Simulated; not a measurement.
## TePtSe monolayer, Janus: energy less the reference against strain, fitted and tested on a withheld row

System: TePtSe monolayer, Janus, 1 Pt, 1 Se and 1 Te in the cell. From the study “TePtSe monolayer, Janus under biaxial strain in the plane of the sheet”.

Method: DFT PBEsol, scalar-relativistic, plane waves, PAW; PAW set soft_1. Settings shared by all rows: cutoff 420 eV. Spin-orbit coupling is left out, which can matter for the heavy elements here. The starting cell was built on a prototype and not taken from a measurement. The PAW files were made for PBE; the program adapts parts of them to the functional of the run, but their partial waves stay those of PBE, an approximation that was not tested in this session. Only the zone centre was solved, so an instability at another wavevector cannot show here.

Energies are extrapolated to zero smearing, and E0 is that at rest; the cell is clamped and the atoms are relaxed.

Computed values, one withheld:

| strain (%) | energy less the reference (meV/atom) |
| --- | --- |
| -3 | 21.18 |
| -2 | 9.35 |
| -1 | ? |
| 0 | 0.00 |
| 1 | 2.28 |
| 2 | 9.03 |
| 3 | 20.05 |
| 4 | 35.15 |
| 5 | 54.10 |

Choose a law, fit it, and give the withheld energy less the reference (strain = -1 %).

**Law.** Counted from rest, the energy starts with the square of the strain, and a cubic term holds the first anharmonic part. In symbols, E = c2 x² + c3 x³, x in %, with energy less the reference in meV/atom.

**Fit.** Least squares on 7 rows gives c2 = 2.2879 and c3 = -0.024094.

| strain (%) | computed | fit | computed − fit |
| --- | --- | --- | --- |
| -3 | 21.18 | 21.242 | -0.062 |
| -2 | 9.35 | 9.344 | 0.006 |
| 1 | 2.28 | 2.264 | 0.016 |
| 2 | 9.03 | 8.959 | 0.071 |
| 3 | 20.05 | 19.941 | 0.109 |
| 4 | 35.15 | 35.064 | 0.086 |
| 5 | 54.10 | 54.186 | -0.086 |

The cubic term is negative, so stretching costs less than compression of the same size.

**Prediction.** At strain = -1 % the law predicts 2.312 meV/atom. The computed value is 2.32 meV/atom, 0.008 above the prediction. The row lies between fitted rows, so this is an interpolation. The miss is smaller than the rms residual of the fit, 0.072.

Wall times in the study that this comes from, which may hold more runs than are used here (PBEsol, TePtSe, 3 atoms, cutoff 420 eV), all on 4 threads of Arm Neoverse V1, shared host:

| run | k-mesh | runs | wall time |
| --- | --- | --- | --- |
| cell relaxation | 6×6×1 | 1 | 19 s |
| cell relaxation | 9×9×1 | 2 | 25 to 28 s each |
| DFPT phonons | 9×9×1 | 9 | 80 to 99 s each |
| relaxation of atoms | 9×9×1 | 8 | 24 to 27 s each |

[Hosts, paths, dates, database ids (printed as entryN), source tags and the programs' standing remarks are cut or masked in the printed files.]
